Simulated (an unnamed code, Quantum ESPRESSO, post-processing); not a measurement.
# honeycomb PAs, layer by layer, part 3 of 7

What does each added layer of honeycomb PAs bring in screening, and what does it do to the gap?

Quantum ESPRESSO 7.5; plane-wave DFT, PBEsol, GBRV ultrasoft pseudopotentials; geometry by the unnamed code with PAW datasets.

So far. Step 3 (SCF with pw.x, 1 layer: no field): The run needed 10 iterations to bring the estimated error under 1e-09 Ry; the largest force on any atom, held or free, is 0.09 eV/Å. Step 6 (Potential by pp.x, 1 layer): The slope in the vacuum is 0.100 eV/Å for an applied 0.10 V/Å, as it should be.

## 7. Bands along a path, 1 layer: no field

A bands run reads the converged density and follows the path given under K_POINTS.

Input file n1.f0.bands.in:

```
&control
  prefix = 'n1.f0.bands'
  outdir = './out'
  pseudo_dir = './pseudo'
  calculation = 'bands'
  tefield = .true.
  dipfield = .true.
/
&system
  ibrav = 0
  nat = 2
  ntyp = 2
  ecutwfc = 40
  ecutrho = 200
  occupations = 'smearing'
  smearing = 'fd'
  degauss = 0.004
  edir = 3
  emaxpos = 0.97
  eopreg = 0.04
  eamp = 0.0
  nbnd = 9
/
&electrons
  conv_thr = 1e-07
  mixing_beta = 0.4
  electron_maxstep = 120
  mixing_mode = 'local-TF'
/
ATOMIC_SPECIES
  As  74.9216  as_pbesol_v1.uspp.F.UPF
  P   30.9738  p_pbesol_v1.5.uspp.F.UPF
CELL_PARAMETERS angstrom
  3.45395558311487 0.00000000000000 -0.00000000000000
  -1.72697779155744 2.99121327852057 0.00000000000000
  -0.00000000000000 0.00000000000000 18.32000000000000
ATOMIC_POSITIONS crystal
  As  0.666666666667 0.333333333333 0.464008411086
  P   0.333333333333 0.666666666667 0.535991588914
K_POINTS crystal_b
4
  0.0000000000 0.0000000000 0.0000000000 12
  0.5000000000 0.0000000000 0.0000000000 12
  0.3333333333 0.3333333333 0.0000000000 12
  0.0000000000 0.0000000000 0.0000000000 1
```

Launch:

```sh
> cp -r out/n1.f0.save out/n1.f0.bands.save
> cp out/n1.f0.xml out/n1.f0.bands.xml
> OMP_NUM_THREADS=1 mpirun -n 4 pw.x -nk 4 -in n1.f0.bands.in > n1.f0.bands.out
```

Output:

```text
[banner, memory and clock lines left out]
Program PWSCF v.7.5 starts

          URL

     Presently no symmetry can be used with electric field

     Atomic positions and unit cell read from directory:
     ./out/n1.f0.bands.save/

     G-vector sticks info

     bravais-lattice index     =            0
     lattice parameter (alat)  =       6.5270  a.u.
     unit-cell volume          =    1277.2803 (a.u.)^3
     number of atoms/cell      =            2
     number of atomic types    =            2
     number of electrons       =        10.00
     number of Kohn-Sham states=            9
     kinetic-energy cutoff     =      40.0000  Ry
     charge density cutoff     =     200.0000  Ry
     Exchange-correlation= SLA  PW   PSX  PSC
                           (   1   4  10   8   0   0   0)

     celldm(1)=   6.527030  celldm(2)=   0.000000  celldm(3)=   0.000000
     celldm(4)=   0.000000  celldm(5)=   0.000000  celldm(6)=   0.000000

     crystal axes: (cart. coord. in units of alat)
               a(1) = (   1.000000   0.000000  -0.000000 )
               a(2) = (  -0.500000   0.866025   0.000000 )
               a(3) = (  -0.000000   0.000000   5.304064 )

     reciprocal axes: (cart. coord. in units 2 pi/alat)
               b(1) = (  1.000000  0.577350  0.000000 )
               b(2) = ( -0.000000  1.154701 -0.000000 )
               b(3) = (  0.000000  0.000000  0.188535 )

     PseudoPot. # 1 for As read from file:
     ./pseudo/as_pbesol_v1.uspp.F.UPF
     Pseudo is Ultrasoft + core correction, Zval =  5.0
     Generated by new atomic code, or converted to UPF format
     Using radial grid of  875 points,  6 beta functions with:
                l(1) =   0
                l(2) =   0
                l(3) =   1
                l(4) =   1
                l(5) =   2
                l(6) =   2
     Q(r) pseudized with  8 coefficients,  rinner =    1.300   1.300   1.300
                                                       1.300   1.300

     PseudoPot. # 2 for P  read from file:
     ./pseudo/p_pbesol_v1.5.uspp.F.UPF
     Pseudo is Ultrasoft + core correction, Zval =  5.0
     Generated by new atomic code, or converted to UPF format
     Using radial grid of  903 points,  6 beta functions with:
                l(1) =   0
                l(2) =   0
                l(3) =   1
                l(4) =   1
                l(5) =   2
                l(6) =   2
     Q(r) pseudized with  8 coefficients,  rinner =    1.300   1.300   1.300
                                                       1.300   1.300

     atomic species   valence    mass     pseudopotential
     As                5.00    74.92160     As( 1.00)
     P                 5.00    30.97380     P ( 1.00)

     No symmetry found

   Cartesian axes

     site n.     atom                  positions (alat units)
         1        As     tau(   1) = (   0.5000000   0.2886751   2.4611301  )
         2        P      tau(   2) = (  -0.0000000   0.5773503   2.8429335  )

     number of k points=    37  Fermi-Dirac smearing, width (Ry)=  0.0040
                       cart. coord. in units 2pi/alat
        k(    1) = (   0.0000000   0.0000000   0.0000000), wk =   0.0540541
        k(    2) = (   0.0416667   0.0240563   0.0000000), wk =   0.0540541
        k(    3) = (   0.0833333   0.0481125   0.0000000), wk =   0.0540541
        k(    4) = (   0.1250000   0.0721688   0.0000000), wk =   0.0540541
        k(    5) = (   0.1666667   0.0962250   0.0000000), wk =   0.0540541
        k(    6) = (   0.2083333   0.1202813   0.0000000), wk =   0.0540541
        k(    7) = (   0.2500000   0.1443376   0.0000000), wk =   0.0540541
        k(    8) = (   0.2916667   0.1683938   0.0000000), wk =   0.0540541
        k(    9) = (   0.3333333   0.1924501   0.0000000), wk =   0.0540541
        k(   10) = (   0.3750000   0.2165064   0.0000000), wk =   0.0540541
        k(   11) = (   0.4166667   0.2405626   0.0000000), wk =   0.0540541
        k(   12) = (   0.4583333   0.2646189   0.0000000), wk =   0.0540541
        k(   13) = (   0.5000000   0.2886751   0.0000000), wk =   0.0540541
        k(   14) = (   0.4861111   0.3127314   0.0000000), wk =   0.0540541
        k(   15) = (   0.4722222   0.3367877   0.0000000), wk =   0.0540541
        k(   16) = (   0.4583333   0.3608439   0.0000000), wk =   0.0540541
        k(   17) = (   0.4444444   0.3849002   0.0000000), wk =   0.0540541
        k(   18) = (   0.4305556   0.4089564   0.0000000), wk =   0.0540541
        k(   19) = (   0.4166667   0.4330127   0.0000000), wk =   0.0540541
        k(   20) = (   0.4027778   0.4570690   0.0000000), wk =   0.0540541
        k(   21) = (   0.3888889   0.4811252   0.0000000), wk =   0.0540541
        k(   22) = (   0.3750000   0.5051815   0.0000000), wk =   0.0540541
        k(   23) = (   0.3611111   0.5292377   0.0000000), wk =   0.0540541
        k(   24) = (   0.3472222   0.5532940   0.0000000), wk =   0.0540541
        k(   25) = (   0.3333333   0.5773503   0.0000000), wk =   0.0540541
        k(   26) = (   0.3055556   0.5292377   0.0000000), wk =   0.0540541
        k(   27) = (   0.2777778   0.4811252   0.0000000), wk =   0.0540541
        k(   28) = (   0.2500000   0.4330127   0.0000000), wk =   0.0540541
        k(   29) = (   0.2222222   0.3849002   0.0000000), wk =   0.0540541
        k(   30) = (   0.1944444   0.3367877   0.0000000), wk =   0.0540541
        k(   31) = (   0.1666667   0.2886751   0.0000000), wk =   0.0540541
        k(   32) = (   0.1388889   0.2405626   0.0000000), wk =   0.0540541
        k(   33) = (   0.1111111   0.1924501   0.0000000), wk =   0.0540541
        k(   34) = (   0.0833333   0.1443376   0.0000000), wk =   0.0540541
        k(   35) = (   0.0555556   0.0962250   0.0000000), wk =   0.0540541
        k(   36) = (   0.0277778   0.0481125   0.0000000), wk =   0.0540541
        k(   37) = (   0.0000000   0.0000000   0.0000000), wk =   0.0540541

     Dense  grid:    61013 G-vectors     FFT dimensions: (  30,  30, 160)

     Smooth grid:    43537 G-vectors     FFT dimensions: (  27,  27, 144)

     The potential is recalculated from file :
     ./out/n1.f0.bands.save/charge-density

     negative rho (up, down):  2.284E-04 0.000E+00

     Adding external electric field

     Computed dipole along edir(3) :
        Dipole               -0.0501 Ry au,         -0.1273 Debye
        Dipole field         -0.0005 Ry au,

        Potential amp.        0.0327 Ry
        Total length         33.2350 bohr

     Starting wfcs are    8 randomized atomic wfcs +    1 random wfcs

     Band Structure Calculation
     Davidson diagonalization with overlap

     ethr =  1.00E-09,  avg # of iterations = 64.3

     End of band structure calculation

          k = 0.0000 0.0000 0.0000 (  5505 PWs)   bands (ev):

   -16.9187  -9.8736  -3.6281  -3.2391  -3.2391  -0.5568   0.5136   0.5136
     1.9353

          k = 0.0417 0.0241 0.0000 (  5513 PWs)   bands (ev):

   -16.8934  -9.8628  -3.6142  -3.5140  -3.2993  -0.3428   0.4775   0.5823
     1.9690

          k = 0.0833 0.0481 0.0000 (  5523 PWs)   bands (ev):

   -16.8176  -9.8332  -4.1356  -3.5741  -3.4633  -0.1277   0.6077   0.7667
     2.0714

          k = 0.1250 0.0722 0.0000 (  5511 PWs)   bands (ev):

   -16.6918  -9.7944  -4.8636  -3.6940  -3.5143  -0.3316   1.0146   1.1012
     2.2419

          k = 0.1667 0.0962 0.0000 (  5503 PWs)   bands (ev):

   -16.5168  -9.7662  -5.5823  -3.9552  -3.4470  -0.6611   1.2683   1.5326
     2.4464

          k = 0.2083 0.1203 0.0000 (  5483 PWs)   bands (ev):

   -16.2940  -9.7847  -6.2169  -4.2199  -3.3953  -0.9916   1.4809   1.6800
     2.6333

          k = 0.2500 0.1443 0.0000 (  5471 PWs)   bands (ev):

   -16.0256  -9.9041  -6.6947  -4.4703  -3.3963  -1.2611   1.4998   1.6272
     2.8832

          k = 0.2917 0.1684 0.0000 (  5453 PWs)   bands (ev):

   -15.7153 -10.1720  -6.9582  -4.6947  -3.4931  -1.4207   1.1609   1.7064
     3.2184

          k = 0.3333 0.1925 0.0000 (  5446 PWs)   bands (ev):

   -15.3694 -10.5805  -7.0096  -4.8857  -3.7018  -1.4566   0.8120   1.7347
     3.5701

          k = 0.3750 0.2165 0.0000 (  5442 PWs)   bands (ev):

   -15.0000 -11.0658  -6.9095  -5.0382  -3.9893  -1.4042   0.5201   1.7329
     3.6134

          k = 0.4167 0.2406 0.0000 (  5414 PWs)   bands (ev):

   -14.6327 -11.5484  -6.7340  -5.1491  -4.2950  -1.3198   0.3118   1.7192
     3.4176

          k = 0.4583 0.2646 0.0000 (  5422 PWs)   bands (ev):

   -14.3263 -11.9351  -6.5633  -5.2164  -4.5433  -1.2508   0.1926   1.7061
     3.2516

          k = 0.5000 0.2887 0.0000 (  5426 PWs)   bands (ev):

   -14.1961 -12.0937  -6.4891  -5.2390  -4.6433  -1.2251   0.1548   1.7010
     3.1893

          k = 0.4861 0.3127 0.0000 (  5430 PWs)   bands (ev):

   -14.1876 -12.0944  -6.4986  -5.2848  -4.6415  -1.1445   0.1447   1.6742
     3.2005

          k = 0.4722 0.3368 0.0000 (  5426 PWs)   bands (ev):

   -14.1622 -12.0969  -6.5326  -5.4021  -4.6365  -0.9185   0.1122   1.6031
     3.2344

          k = 0.4583 0.3608 0.0000 (  5436 PWs)   bands (ev):

   -14.1199 -12.1025  -6.6072  -5.5407  -4.6294  -0.5851   0.0529   1.5114
     3.2928

          k = 0.4444 0.3849 0.0000 (  5444 PWs)   bands (ev):

   -14.0609 -12.1132  -6.7408  -5.6472  -4.6222  -0.2159  -0.0080   1.4276
     3.3789

          k = 0.4306 0.4090 0.0000 (  5422 PWs)   bands (ev):

   -13.9855 -12.1321  -6.9327  -5.6940  -4.6178  -0.2204   0.3026   1.3737
     3.4985

          k = 0.4167 0.4330 0.0000 (  5426 PWs)   bands (ev):

   -13.8944 -12.1627  -7.1580  -5.6851  -4.6200  -0.3826   0.7440   1.3585
     3.6616

          k = 0.4028 0.4571 0.0000 (  5442 PWs)   bands (ev):

   -13.7881 -12.2090  -7.3867  -5.6351  -4.6336  -0.5643   1.1600   1.3803
     3.8824

          k = 0.3889 0.4811 0.0000 (  5430 PWs)   bands (ev):

   -13.6683 -12.2746  -7.5953  -5.5555  -4.6642  -0.7416   1.4325   1.5087
     4.1766

          k = 0.3750 0.5052 0.0000 (  5438 PWs)   bands (ev):

   -13.5378 -12.3609  -7.7680  -5.4537  -4.7174  -0.8962   1.5081   1.7574
     4.5484

          k = 0.3611 0.5292 0.0000 (  5430 PWs)   bands (ev):

   -13.4034 -12.4641  -7.8952  -5.3341  -4.7977  -1.0146   1.6004   1.8911
     4.9464

          k = 0.3472 0.5533 0.0000 (  5442 PWs)   bands (ev):

   -13.2830 -12.5671  -7.9718  -5.2007  -4.9067  -1.0880   1.7012   1.9161
     5.0786

          k = 0.3333 0.5774 0.0000 (  5454 PWs)   bands (ev):

   -13.2258 -12.6190  -7.9970  -5.0812  -5.0181  -1.1126   1.7740   1.8812
     5.0678

          k = 0.3056 0.5292 0.0000 (  5444 PWs)   bands (ev):

   -13.4584 -12.3987  -7.9033  -5.4001  -4.7244  -1.0204   1.4880   2.0523
     5.0860

          k = 0.2778 0.4811 0.0000 (  5459 PWs)   bands (ev):

   -13.9045 -11.9668  -7.6467  -5.7961  -4.3794  -0.7719   1.0521   2.2112
     4.7832

          k = 0.2500 0.4330 0.0000 (  5469 PWs)   bands (ev):

   -14.3936 -11.4685  -7.2642  -6.1828  -4.0369  -0.4173   0.6239   2.2559
     4.2970

          k = 0.2222 0.3849 0.0000 (  5445 PWs)   bands (ev):

   -14.8762 -10.9500  -6.7874  -6.5033  -3.7310  -0.0257   0.2841   2.1833
     3.8596

          k = 0.1944 0.3368 0.0000 (  5467 PWs)   bands (ev):

   -15.3281 -10.4610  -6.6967  -6.2405  -3.5007  -0.0120   0.4115   2.0741
     3.5075

          k = 0.1667 0.2887 0.0000 (  5475 PWs)   bands (ev):

   -15.7353 -10.0707  -6.6828  -5.6524  -3.3755  -0.1249   0.6514   2.0429
     3.1911

          k = 0.1389 0.2406 0.0000 (  5489 PWs)   bands (ev):

   -16.0892  -9.8402  -6.4002  -5.0505  -3.3538  -0.1351   0.6813   2.0862
     2.8781

          k = 0.1111 0.1925 0.0000 (  5477 PWs)   bands (ev):

   -16.3842  -9.7636  -5.8596  -4.4718  -3.4029  -0.0691   0.5733   1.9747
     2.6224

          k = 0.0833 0.1443 0.0000 (  5493 PWs)   bands (ev):

   -16.6166  -9.7775  -5.1388  -3.9617  -3.4815   0.0403   0.4261   1.5947
     2.3537

          k = 0.0556 0.0962 0.0000 (  5515 PWs)   bands (ev):

   -16.7840  -9.8215  -4.3357  -3.5676  -3.5564   0.0576   0.3496   1.0299
     2.1188

          k = 0.0278 0.0481 0.0000 (  5527 PWs)   bands (ev):

   -16.8850  -9.8593  -3.6103  -3.5925  -3.3215  -0.2832   0.4528   0.6197
     1.9803

          k = 0.0000 0.0000 0.0000 (  5505 PWs)   bands (ev):

   -16.9187  -9.8736  -3.6281  -3.2391  -3.2391  -0.5568   0.5136   0.5136
     1.9353

     XML data file, pseudopotentials, collected wavefunctions

```

Hardware: 4 MPI ranks of Intel Xeon Platinum 8488C (Sapphire Rapids), shared host.

This step gave:

| Item | Value |
| --- | --- |
| dipole along the normal | -0.02650 e·Å |
| valence top, on the run's zero | -3.239 eV |
| conduction bottom, on the run's zero | -1.457 eV |
| gap by band count | 1.782 eV |

Band numbers count within the set of bands kept for display. The electronic bands at the labelled points (eV, zero at the highest filled level of the SCF mesh; v1 is the highest filled band, c1 the lowest empty one):

```csv
point,v4,v3,v2,v1,c1,c2,c3,c4
Γ,-6.63,-0.39,0.00,0.00,2.68,3.75,3.75,5.17
halfway,-6.66,-3.46,-1.23,-0.16,1.98,4.74,4.87,6.12
M,-8.85,-3.25,-2.00,-1.40,2.01,3.39,4.94,6.43
halfway,-8.92,-3.92,-2.45,-1.38,2.86,3.98,4.60,6.90
K,-9.38,-4.76,-1.84,-1.78,2.13,5.01,5.12,8.31
halfway,-6.83,-3.44,-2.41,-0.14,3.11,3.89,5.28,6.43
Γ,-6.63,-0.39,0.00,0.00,2.68,3.75,3.75,5.17
```

The electronic bands as a text plot (rows in eV, shown from -8.0 to 5.2 only):

```
    4.9 |+     +++++++++++++++++++   +++++++              ++    +
    4.4 |    ++++   ++            +++       ++              ++
    3.8 |++++         +++++       ++          ++  +++++++++++++++
    3.3 |   +              ++++++++             ++++++++++++++
    2.7 |+++ ++++               +  +++      ++++              +++
    2.2 |        +++     +++++++      ++++++
    1.6 |           +++++
    1.1 |
    0.5 |
    0.0 |*************                            **********  ***
   -0.6 |********     ***                     ****        *******
   -1.1 |   *    ***     ************       **          **  **
   -1.7 |    **     *******          *******          **  **
   -2.2 |      **          ************** **        **
   -2.8 |        *                          ****  **    **
   -3.3 |         **     *********              ********
   -3.9 |           *****         ***         **
   -4.4 |                            ***  ****
   -5.0 |                               **
   -5.5 |
   -6.1 |
   -6.6 |***********                                *************
   -7.2 |           ****                          **
   -7.7 |               *                       **
         Γ                   M           K                      Γ
```

Along this path the valence top lies at Γ and the conduction bottom between Γ and M.

## 8. Polarisability from the dipole between 0 and 0.1 V/A, 1 layer

Read from the output:

- change of slope in the vacuum: 0.09999 eV/Å
- polarisability a cell: 3.184 Å³
- sheet polarisability 4πα/A: 3.873 Å

Change of the potential energy, second field less first against z:

```csv
z (Å),"change of the potential energy, second field less first (eV)"
0.0,-0.355
0.5,-0.666
1.0,-0.616
1.5,-0.566
2.0,-0.516
2.5,-0.466
3.0,-0.416
3.5,-0.366
4.0,-0.316
4.5,-0.266
5.0,-0.216
5.5,-0.167
6.0,-0.120
6.5,-0.0753
7.0,-0.0384
7.5,-0.0144
8.0,-0.00388
8.5,2.2e-4
9.0,4.9e-4
9.5,-7.6e-4
10.0,0.00136
10.5,0.00834
11.0,0.0263
11.5,0.0589
12.0,0.101
12.5,0.148
13.0,0.197
13.5,0.247
14.0,0.297
14.5,0.347
15.0,0.397
15.5,0.447
16.0,0.497
16.5,0.547
17.0,0.597
17.5,0.647
18.0,0.244
```

[end of part 3 of 7]

[Logs are printed without paths, hosts, clocks, repeated set-up lines and the standing remarks that a program may print on its own settings, such as how far it seeks lower states.]

[Hosts, paths, dates, database ids (printed as entryN), source tags and the programs' standing remarks are cut or masked in the printed files.]

[Maps of the electrostatic potential energy from the unnamed code leave out the sawtooth potential of an applied field or a dipole correction, so their vacuum need not be flat; planar profiles and work functions include it.]
